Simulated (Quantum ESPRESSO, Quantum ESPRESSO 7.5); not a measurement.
# Mg(0001), 4 layers: cutoff convergence

Which setting serves for Mg(0001), 4 layers? The runs below step through one kind of setting.

Main program and level: Quantum ESPRESSO 7.5; plane-wave DFT, PBE, SG15 norm-conserving pseudopotentials.

**1. The structure**

The cell holds 4 atoms: 4 Mg. Its edges and angles: a = 3.210 Å, b = 3.210 Å, c = 23.820 Å, α = 90.0°, β = 90.0°, γ = 60.0°. It derives from Mg. Vacuum lies along c.

**2. SCF with pw.x: ecutwfc 90 Ry, ecutrho 360 Ry**

The first run is the reference of the series.

c0.in

```
&control
  prefix = 'c0'
  outdir = './out'
  pseudo_dir = './pseudo'
  calculation = 'scf'
  tprnfor = .true.
/
&system
  ibrav = 0
  nat = 4
  ntyp = 1
  ecutwfc = 90
  ecutrho = 360
  occupations = 'smearing'
  smearing = 'mv'
  degauss = 0.02
  assume_isolated = 'esm'
  esm_bc = 'bc1'
/
&electrons
  conv_thr = 1e-07
  mixing_beta = 0.4
  electron_maxstep = 120
  mixing_mode = 'local-TF'
/
ATOMIC_SPECIES
  Mg  24.3050  Mg_ONCV_PBE-1.2.upf
CELL_PARAMETERS angstrom
  3.21000000000000 0.00000000000000 0.00000000000000
  1.60500000000000 2.77994154614805 0.00000000000000
  0.00000000000000 0.00000000000000 23.81956000000000
ATOMIC_POSITIONS crystal
  Mg  0.666666666700 0.666666666700 -0.164141571045
  Mg  0.000000000000 0.000000000000 -0.054713857015
  Mg  0.666666666700 0.666666666700 0.054713857015
  Mg  0.000000000000 0.000000000000 0.164141571045
K_POINTS automatic
  12 12 1 0 0 0
```

On the command line:

```console
$ OMP_NUM_THREADS=1 mpirun -n 4 pw.x -nk 4 -in c0.in > c0.out
```

The program printed:

```text
Program PWSCF v.7.5 starts
[citation notice left out]

     Parallel version (MPI & OpenMP), running on       4 processor cores
     Number of MPI processes:                 4
     Threads/MPI process:                     1

     MPI processes distributed on     1 nodes
[...]
Current dimensions of program PWSCF are:
     Max number of different atomic species (ntypx) = 10
     Max number of k-points (npk) =  40000
     Max angular momentum in pseudopotentials (lmaxx) =  4
     Message from routine setup:
     using ibrav=0 with symmetry is DISCOURAGED, use correct ibrav instead

     K-points division:     npool     =       4
     Subspace diagonalization in iterative solution of the eigenvalue problem:
     a serial algorithm will be used

     G-vector sticks info
     --------------------
     sticks:   dense  smooth     PW     G-vecs:    dense   smooth      PW
     Sum         913     913    265               165355   165355   26235

     Using Slab Decomposition

     bravais-lattice index     =            0
     lattice parameter (alat)  =       6.0660  a.u.
     unit-cell volume          =    1434.4025 (a.u.)^3
     number of atoms/cell      =            4
     number of atomic types    =            1
     number of electrons       =        40.00
     number of Kohn-Sham states=           24
     kinetic-energy cutoff     =      90.0000  Ry
     charge density cutoff     =     360.0000  Ry
     scf convergence threshold =      1.0E-07
     mixing beta               =       0.4000
     number of iterations used =            8  local-TF  mixing
     Exchange-correlation= PBE
                           (   1   4   3   4   0   0   0)

     Effective Screening Medium Method
     =================================
     Boundary Conditions: Vacuum-Slab-Vacuum
     total charge in unit cell        =   0.0000
     grid points for fit at edges     =        4

     celldm(1)=   6.066021  celldm(2)=   0.000000  celldm(3)=   0.000000
     celldm(4)=   0.000000  celldm(5)=   0.000000  celldm(6)=   0.000000

     crystal axes: (cart. coord. in units of alat)
               a(1) = (   1.000000   0.000000   0.000000 )
               a(2) = (   0.500000   0.866025   0.000000 )
               a(3) = (   0.000000   0.000000   7.420424 )

     reciprocal axes: (cart. coord. in units 2 pi/alat)
               b(1) = (  1.000000 -0.577350  0.000000 )
               b(2) = (  0.000000  1.154701  0.000000 )
               b(3) = (  0.000000  0.000000  0.134763 )

     PseudoPot. # 1 for Mg read from file:
     ./pseudo/Mg_ONCV_PBE-1.2.upf
     Pseudo is Norm-conserving, Zval = 10.0
     Generated using ONCVPSP code by D. R. Hamann
     Using radial grid of  602 points,  4 beta functions with:
                l(1) =   0
                l(2) =   0
                l(3) =   1
                l(4) =   1

     atomic species   valence    mass     pseudopotential
     Mg               10.00    24.30500     Mg( 1.00)

     12 Sym. Ops., with inversion, found ( 6 have fractional translation)

   Cartesian axes

     site n.     atom                  positions (alat units)
         1        Mg     tau(   1) = (   1.0000000   0.5773503  -1.2180000  )
         2        Mg     tau(   2) = (   0.0000000   0.0000000  -0.4060000  )
         3        Mg     tau(   3) = (   1.0000000   0.5773503   0.4060000  )
         4        Mg     tau(   4) = (   0.0000000   0.0000000   1.2180000  )

     number of k points=    19  Marzari-Vanderbilt smearing, width (Ry)=  0.0200
                       cart. coord. in units 2pi/alat
        k(    1) = (   0.0000000   0.0000000   0.0000000), wk =   0.0138889
        k(    2) = (   0.0000000   0.0962250   0.0000000), wk =   0.0833333
        k(    3) = (   0.0000000   0.1924501   0.0000000), wk =   0.0833333
        k(    4) = (   0.0000000   0.2886751   0.0000000), wk =   0.0833333
        k(    5) = (   0.0000000   0.3849002   0.0000000), wk =   0.0833333
        k(    6) = (   0.0000000   0.4811252   0.0000000), wk =   0.0833333
        k(    7) = (   0.0000000  -0.5773503   0.0000000), wk =   0.0416667
        k(    8) = (   0.0833333   0.1443376   0.0000000), wk =   0.0833333
        k(    9) = (   0.0833333   0.2405626   0.0000000), wk =   0.1666667
        k(   10) = (   0.0833333   0.3367877   0.0000000), wk =   0.1666667
[...]
k(   19) = (   0.3333333  -0.5773503   0.0000000), wk =   0.0277778

     Dense  grid:   165355 G-vectors     FFT dimensions: (  45,  45, 288)

     Estimated max dynamical RAM per process >     237.35 MB

     Estimated total dynamical RAM >     828.30 MB

     Initial potential from superposition of free atoms

     starting charge      39.7384, renormalised to      40.0000

     negative rho (up, down):  3.994E-04 0.000E+00
     Starting wfcs are random

     total cpu time spent up to now is        1.7 secs

     per-process dynamical memory:   154.5 Mb

     Self-consistent Calculation

     iteration #  1     ecut=    90.00 Ry     beta= 0.40
     Davidson diagonalization with overlap
     c_bands:  1 eigenvalues not converged
     ethr =  1.00E-02,  avg # of iterations = 38.9

     Threshold (ethr) on eigenvalues was too large:
     Diagonalizing with lowered threshold

     Davidson diagonalization with overlap
     ethr =  5.15E-04,  avg # of iterations = 16.3

     negative rho (up, down):  2.114E-04 0.000E+00

     total cpu time spent up to now is       63.3 secs

     total energy              =    -434.55086531 Ry
     estimated scf accuracy    <       0.05745622 Ry

     iteration #  2     ecut=    90.00 Ry     beta= 0.40
[...]
c_bands:  1 eigenvalues not converged
[...]
negative rho (up, down):  6.851E-04 0.000E+00

[...]
total energy              =    -434.55771635 Ry
     estimated scf accuracy    <       0.03805222 Ry

     iteration #  3     ecut=    90.00 Ry     beta= 0.40
[...]
negative rho (up, down):  4.700E-04 0.000E+00

[...]
total energy              =    -434.56563964 Ry
     estimated scf accuracy    <       0.00449426 Ry

     iteration #  4     ecut=    90.00 Ry     beta= 0.40
[...]
c_bands:  3 eigenvalues not converged
     c_bands:  1 eigenvalues not converged
     c_bands:  3 eigenvalues not converged
     c_bands:  1 eigenvalues not converged
[...]
negative rho (up, down):  3.376E-04 0.000E+00

[...]
total energy              =    -434.57354795 Ry
     estimated scf accuracy    <       0.00368961 Ry

     iteration #  5     ecut=    90.00 Ry     beta= 0.40
[...]
c_bands:  1 eigenvalues not converged
[...]
negative rho (up, down):  4.347E-04 0.000E+00

[...]
total energy              =    -434.57343493 Ry
     estimated scf accuracy    <       0.00118072 Ry

     iteration #  6     ecut=    90.00 Ry     beta= 0.40
[...]
c_bands:  1 eigenvalues not converged
     c_bands:  1 eigenvalues not converged
     c_bands:  2 eigenvalues not converged
     c_bands:  1 eigenvalues not converged
[...]
negative rho (up, down):  3.496E-04 0.000E+00

[...]
total energy              =    -434.57384534 Ry
     estimated scf accuracy    <       0.00004796 Ry

     iteration #  7     ecut=    90.00 Ry     beta= 0.40
[...]
negative rho (up, down):  2.619E-04 0.000E+00

[...]
total energy              =    -434.57411131 Ry
     estimated scf accuracy    <       0.00002534 Ry

     iteration #  8     ecut=    90.00 Ry     beta= 0.40
[...]
negative rho (up, down):  1.694E-04 0.000E+00

[...]
total energy              =    -434.57411747 Ry
     estimated scf accuracy    <       0.00000758 Ry

     iteration #  9     ecut=    90.00 Ry     beta= 0.40
[...]
negative rho (up, down):  1.740E-04 0.000E+00

[...]
total energy              =    -434.57412308 Ry
     estimated scf accuracy    <       0.00000319 Ry

     iteration # 10     ecut=    90.00 Ry     beta= 0.40
[...]
negative rho (up, down):  1.258E-04 0.000E+00

[...]
total energy              =    -434.57413323 Ry
     estimated scf accuracy    <       0.00000351 Ry

     iteration # 11     ecut=    90.00 Ry     beta= 0.40
[...]
negative rho (up, down):  7.349E-05 0.000E+00

[...]
total energy              =    -434.57414082 Ry
     estimated scf accuracy    <       0.00000044 Ry

     iteration # 12     ecut=    90.00 Ry     beta= 0.40
[...]
c_bands:  1 eigenvalues not converged
     c_bands:  2 eigenvalues not converged
     c_bands:  2 eigenvalues not converged
[...]
negative rho (up, down):  2.171E-05 0.000E+00

[...]
total energy              =    -434.57414601 Ry
     estimated scf accuracy    <       0.00000017 Ry

     iteration # 13     ecut=    90.00 Ry     beta= 0.40
[...]
c_bands:  2 eigenvalues not converged
[...]
negative rho (up, down):  3.540E-07 0.000E+00

[...]
total energy              =    -434.57415074 Ry
     estimated scf accuracy    <       0.00000017 Ry

     iteration # 14     ecut=    90.00 Ry     beta= 0.40
[...]
c_bands:  1 eigenvalues not converged
[...]
negative rho (up, down):  3.132E-07 0.000E+00

[...]
total energy              =    -434.57415092 Ry
     estimated scf accuracy    <       0.00000023 Ry

     iteration # 15     ecut=    90.00 Ry     beta= 0.40
[...]
c_bands:  1 eigenvalues not converged
[...]
negative rho (up, down):  3.094E-06 0.000E+00

[...]
total energy              =    -434.57414988 Ry
     estimated scf accuracy    <       0.00000015 Ry

     iteration # 16     ecut=    90.00 Ry     beta= 0.40
[...]
c_bands:  1 eigenvalues not converged
[...]
negative rho (up, down):  2.390E-06 0.000E+00

[...]
total energy              =    -434.57415035 Ry
     estimated scf accuracy    <       0.00000011 Ry

     iteration # 17     ecut=    90.00 Ry     beta= 0.40
[...]
End of self-consistent calculation

          k = 0.0000 0.0000 0.0000 ( 20517 PWs)   bands (ev):

   -80.0217 -80.0217 -79.7629 -79.7616 -46.8172 -46.8172 -46.7545 -46.7545
   -46.7545 -46.7545 -46.5533 -46.5380 -46.5204 -46.5204 -46.5181 -46.5181
   -10.3510  -9.5785  -8.2834  -6.5233  -4.7699  -2.5689  -0.9741   0.1587

          k = 0.0000 0.0962 0.0000 ( 20628 PWs)   bands (ev):

   -80.0216 -80.0216 -79.7628 -79.7615 -46.8170 -46.8170 -46.7560 -46.7560
   -46.7549 -46.7549 -46.5529 -46.5381 -46.5218 -46.5208 -46.5195 -46.5184
   -10.2154  -9.4438  -8.1499  -6.3904  -4.6436  -2.4416  -0.8395   0.1129

          k = 0.0000 0.1925 0.0000 ( 20656 PWs)   bands (ev):

   -80.0213 -80.0213 -79.7624 -79.7613 -46.8165 -46.8165 -46.7601 -46.7601
   -46.7559 -46.7559 -46.5518 -46.5386 -46.5256 -46.5235 -46.5220 -46.5193
    -9.8100  -9.0410  -7.7506  -5.9937  -4.2647  -2.0642  -0.4603   0.5034

          k = 0.0000 0.2887 0.0000 ( 20666 PWs)   bands (ev):

   -80.0209 -80.0209 -79.7619 -79.7609 -46.8158 -46.8158 -46.7656 -46.7656
   -46.7573 -46.7573 -46.5504 -46.5396 -46.5305 -46.5288 -46.5235 -46.5205
    -9.1385  -8.3737  -7.0896  -5.3399  -3.6333  -1.4779   0.1065   0.2941

          k = 0.0000 0.3849 0.0000 ( 20730 PWs)   bands (ev):

   -80.0205 -80.0205 -79.7614 -79.7606 -46.8151 -46.8151 -46.7711 -46.7711
   -46.7587 -46.7587 -46.5490 -46.5418 -46.5346 -46.5337 -46.5251 -46.5218
    -8.2068  -7.4482  -6.1749  -4.4525  -2.7517  -1.9951  -1.2670  -0.3920

          k = 0.0000 0.4811 0.0000 ( 20706 PWs)   bands (ev):

   -80.0202 -80.0201 -79.7610 -79.7604 -46.8146 -46.8146 -46.7751 -46.7751
   -46.7597 -46.7597 -46.5481 -46.5445 -46.5373 -46.5364 -46.5262 -46.5227
    -7.0238  -6.2753  -5.0332  -4.0612  -3.1421  -3.0402  -1.9257  -1.5698

[...]
the Fermi energy is    -3.7892 ev

!    total energy              =    -434.57414939 Ry
     estimated scf accuracy    <       0.00000007 Ry
     smearing contrib. (-TS)   =      -0.00105241 Ry
     internal energy E=F+TS    =    -434.57309698 Ry

     The total energy is F=E-TS. E is the sum of the following terms:
     one-electron contribution =    3744.62817084 Ry
     hartree contribution      =   -1902.82741143 Ry
     xc contribution           =     -55.36335839 Ry
     ewald contribution        =   -2221.01049800 Ry

     convergence has been achieved in  17 iterations

     Forces acting on atoms (cartesian axes, Ry/au):

     atom    1 type  1   force =     0.00000000    0.00000000   -0.00180320
     atom    2 type  1   force =     0.00000000    0.00000000    0.00160102
     atom    3 type  1   force =     0.00000000    0.00000000   -0.00160102
     atom    4 type  1   force =     0.00000000    0.00000000    0.00180320

     Total force =     0.003410     Total SCF correction =     0.000240

[...]
=------------------------------------------------------------------------------=
   JOB DONE.
=------------------------------------------------------------------------------=
[...]
```

The job ended after 3.2 min (4 MPI ranks of Arm Neoverse V2, shared host; peak memory 0.92 GiB; 13 min of CPU time).

Numbers from this step:

* free energy: -5912.6825 eV
* Fermi energy: -3.789 eV
* vacuum line at the lower end of the cell, over the Fermi level: 3.789 eV
* vacuum line at the upper end of the cell, over the Fermi level: 3.789 eV

The potential energy, planar mean oscillates, so the rows of the table below give means over windows of 1 Å about each position, cut where the curve ends. Its maxima inside the range that stand out by 2 % of the span (Å: eV): -2.6: 0.965, 0.0: 1.01, 2.6: 0.965. Its minima: -3.9: -14.5, -1.3: -14.4, 1.3: -14.4, 3.9: -14.5.

Electrostatic potential energy of an electron; zero at the Fermi level. Potential energy, planar mean against z; means over each step:

z (Å), potential energy, planar mean (eV) and a bar from the least value:
```
      -11        3.8 ##############################
      -10        3.8 ##############################
       -9        3.8 ##############################
       -8        3.8 ##############################
       -7        3.7 ##############################
       -6        3.4 #############################
       -5        0.5 #######################
       -4       -9.5 
       -3       -0.9 ###################
       -2       -2.8 ###############
       -1       -8.0 ###
        0        0.3 ######################
        1       -8.0 ###
        2       -2.8 ###############
        3       -0.9 ###################
        4       -9.5 
        5        0.5 #######################
        6        3.4 #############################
        7        3.7 ##############################
        8        3.8 ##############################
        9        3.8 ##############################
       10        3.8 ##############################
       11        3.8 ##############################
```

The program's own clock; routines nest. Time by routine:

| routine | wall time (s) | calls |
| --- | --- | --- |
| PWSCF | 188.7 | 1 |
| electrons | 186.7 | 1 |
| c_bands | 150.1 | 18 |
| cegterg | 131.7 | 95 |
| h_psi | 110.4 | 1155 |
| vloc_psi | 103.7 | 1155 |
| fftw | 103.1 | 26842 |
| mix_rho | 21.83 | 18 |
| ffts | 15 | 1986 |
| sum_band | 11.04 | 18 |
| calbec | 3.31 | 1175 |
| v_of_rho | 3.3 | 18 |
| add_vuspsi | 3.22 | 1155 |
| h_psi:calbec | 3.2 | 1155 |

The vacuum levels are read from the outermost 0.7 Å of the cell on either side.

The run needed 17 iterations to bring the estimated error under 1e-07 Ry; the largest force on any atom, held or free, is 0.05 eV/Å.

Inside the slab this potential holds the local part of the pseudopotentials, which can be repulsive at the nuclei; only its value in the vacuum has a meaning of its own.

**3. Ground state: ecutwfc 75 Ry, ecutrho 300 Ry**

c1.in, as its differences from the input of step 2:

```diff
@@ -1,3 +1,3 @@
 &control
-  prefix = 'c0'
+  prefix = 'c1'
   outdir = './out'
@@ -11,4 +11,4 @@
   ntyp = 1
-  ecutwfc = 90
-  ecutrho = 360
+  ecutwfc = 75
+  ecutrho = 300
   occupations = 'smearing'
```

On the command line:

```console
$ OMP_NUM_THREADS=1 mpirun -n 4 pw.x -nk 4 -in c1.in > c1.out
```

The program printed:

```text
[banner, memory and clock lines left out]
Program PWSCF v.7.5 starts
[...]
Message from routine setup:
[...]
number of electrons       =        40.00
     number of Kohn-Sham states=           24
     kinetic-energy cutoff     =      75.0000  Ry
     charge density cutoff     =     300.0000  Ry
[...]
number of k points=    19  Marzari-Vanderbilt smearing, width (Ry)=  0.0200
[...]
Dense  grid:   125829 G-vectors     FFT dimensions: (  36,  36, 250)
[...]
negative rho (up, down):  4.112E-04 0.000E+00
     Starting wfcs are random
[...]
negative rho (up, down):  1.643E-04 0.000E+00
[...]
estimated scf accuracy    <       0.06575746 Ry
[...]
negative rho (up, down):  6.127E-04 0.000E+00
[...]
estimated scf accuracy    <       0.03635380 Ry
[...]
negative rho (up, down):  5.216E-04 0.000E+00
[...]
estimated scf accuracy    <       0.00254610 Ry
[...]
negative rho (up, down):  4.745E-04 0.000E+00
[...]
estimated scf accuracy    <       0.00079586 Ry
[...]
negative rho (up, down):  5.122E-04 0.000E+00
[...]
estimated scf accuracy    <       0.00022158 Ry
[...]
negative rho (up, down):  4.704E-04 0.000E+00
[...]
estimated scf accuracy    <       0.00004774 Ry
[...]
negative rho (up, down):  4.354E-04 0.000E+00
[...]
estimated scf accuracy    <       0.00000490 Ry
[...]
negative rho (up, down):  2.405E-04 0.000E+00
[...]
estimated scf accuracy    <       0.00000305 Ry
[...]
negative rho (up, down):  1.411E-04 0.000E+00
[...]
estimated scf accuracy    <       0.00000501 Ry
[...]
negative rho (up, down):  1.233E-04 0.000E+00
[...]
estimated scf accuracy    <       0.00000103 Ry
[...]
negative rho (up, down):  1.235E-04 0.000E+00
[...]
estimated scf accuracy    <       0.00000128 Ry
[...]
negative rho (up, down):  1.170E-04 0.000E+00
[...]
estimated scf accuracy    <       0.00000120 Ry
[...]
negative rho (up, down):  6.969E-05 0.000E+00
[...]
estimated scf accuracy    <       0.00000155 Ry
[...]
negative rho (up, down):  9.213E-06 0.000E+00
[...]
estimated scf accuracy    <       0.00000157 Ry
[...]
negative rho (up, down):  2.494E-06 0.000E+00
[...]
estimated scf accuracy    <       0.00000062 Ry
[...]
negative rho (up, down):  4.110E-07 0.000E+00
[...]
estimated scf accuracy    <       0.00000088 Ry
[...]
negative rho (up, down):  7.680E-06 0.000E+00
[...]
estimated scf accuracy    <       0.00000070 Ry
[...]
the Fermi energy is    -3.7876 ev
!    total energy              =    -434.57182419 Ry
     estimated scf accuracy    <       0.00000003 Ry
     smearing contrib. (-TS)   =      -0.00105258 Ry
     internal energy E=F+TS    =    -434.57077160 Ry
[...]
one-electron contribution =    3744.64313163 Ry
     hartree contribution      =   -1902.84097163 Ry
     xc contribution           =     -55.36243361 Ry
     ewald contribution        =   -2221.01049800 Ry
     convergence has been achieved in  18 iterations
[...]
Total force =     0.003832     Total SCF correction =     0.000350
[...]
```

Wall time 1.8 min (4 MPI ranks); peak memory 0.68 GiB; 7 min of CPU time.

This step gave:

| Item | Value |
| --- | --- |
| free energy | -5912.6509 eV |
| Fermi energy | -3.788 eV |
| vacuum line at the lower end of the cell, over the Fermi level | 3.788 eV |
| vacuum line at the upper end of the cell, over the Fermi level | 3.788 eV |

The program's own clock; routines nest. Time by routine:

| routine | wall time (s) | calls |
| --- | --- | --- |
| PWSCF | 104.7 | 1 |
| electrons | 103.4 | 1 |
| c_bands | 82.62 | 19 |
| cegterg | 70.07 | 100 |
| h_psi | 55.1 | 986 |
| vloc_psi | 50.36 | 986 |
| fftw | 50.33 | 25586 |
| mix_rho | 13.1 | 19 |
| ffts | 7.99 | 2110 |
| sum_band | 5.62 | 19 |
| calbec | 2.35 | 1006 |
| h_psi:calbec | 2.27 | 986 |
| add_vuspsi | 2.26 | 986 |
| v_of_rho | 1.85 | 19 |

Counted from each run's own zero (the Fermi level), the vacuum level differs from the first run's by -2 meV.

(Part 1 of 2 ends here.)

[Logs are printed without paths, hosts, clocks, repeated set-up lines and the standing remarks that a program may print on its own settings, such as how far it seeks lower states.]

[Hosts, paths, dates, database ids (printed as entryN), source tags and the programs' standing remarks are cut or masked in the printed files.]

[Maps of the electrostatic potential energy from the unnamed code leave out the sawtooth potential of an applied field or a dipole correction, so their vacuum need not be flat; planar profiles and work functions include it.]
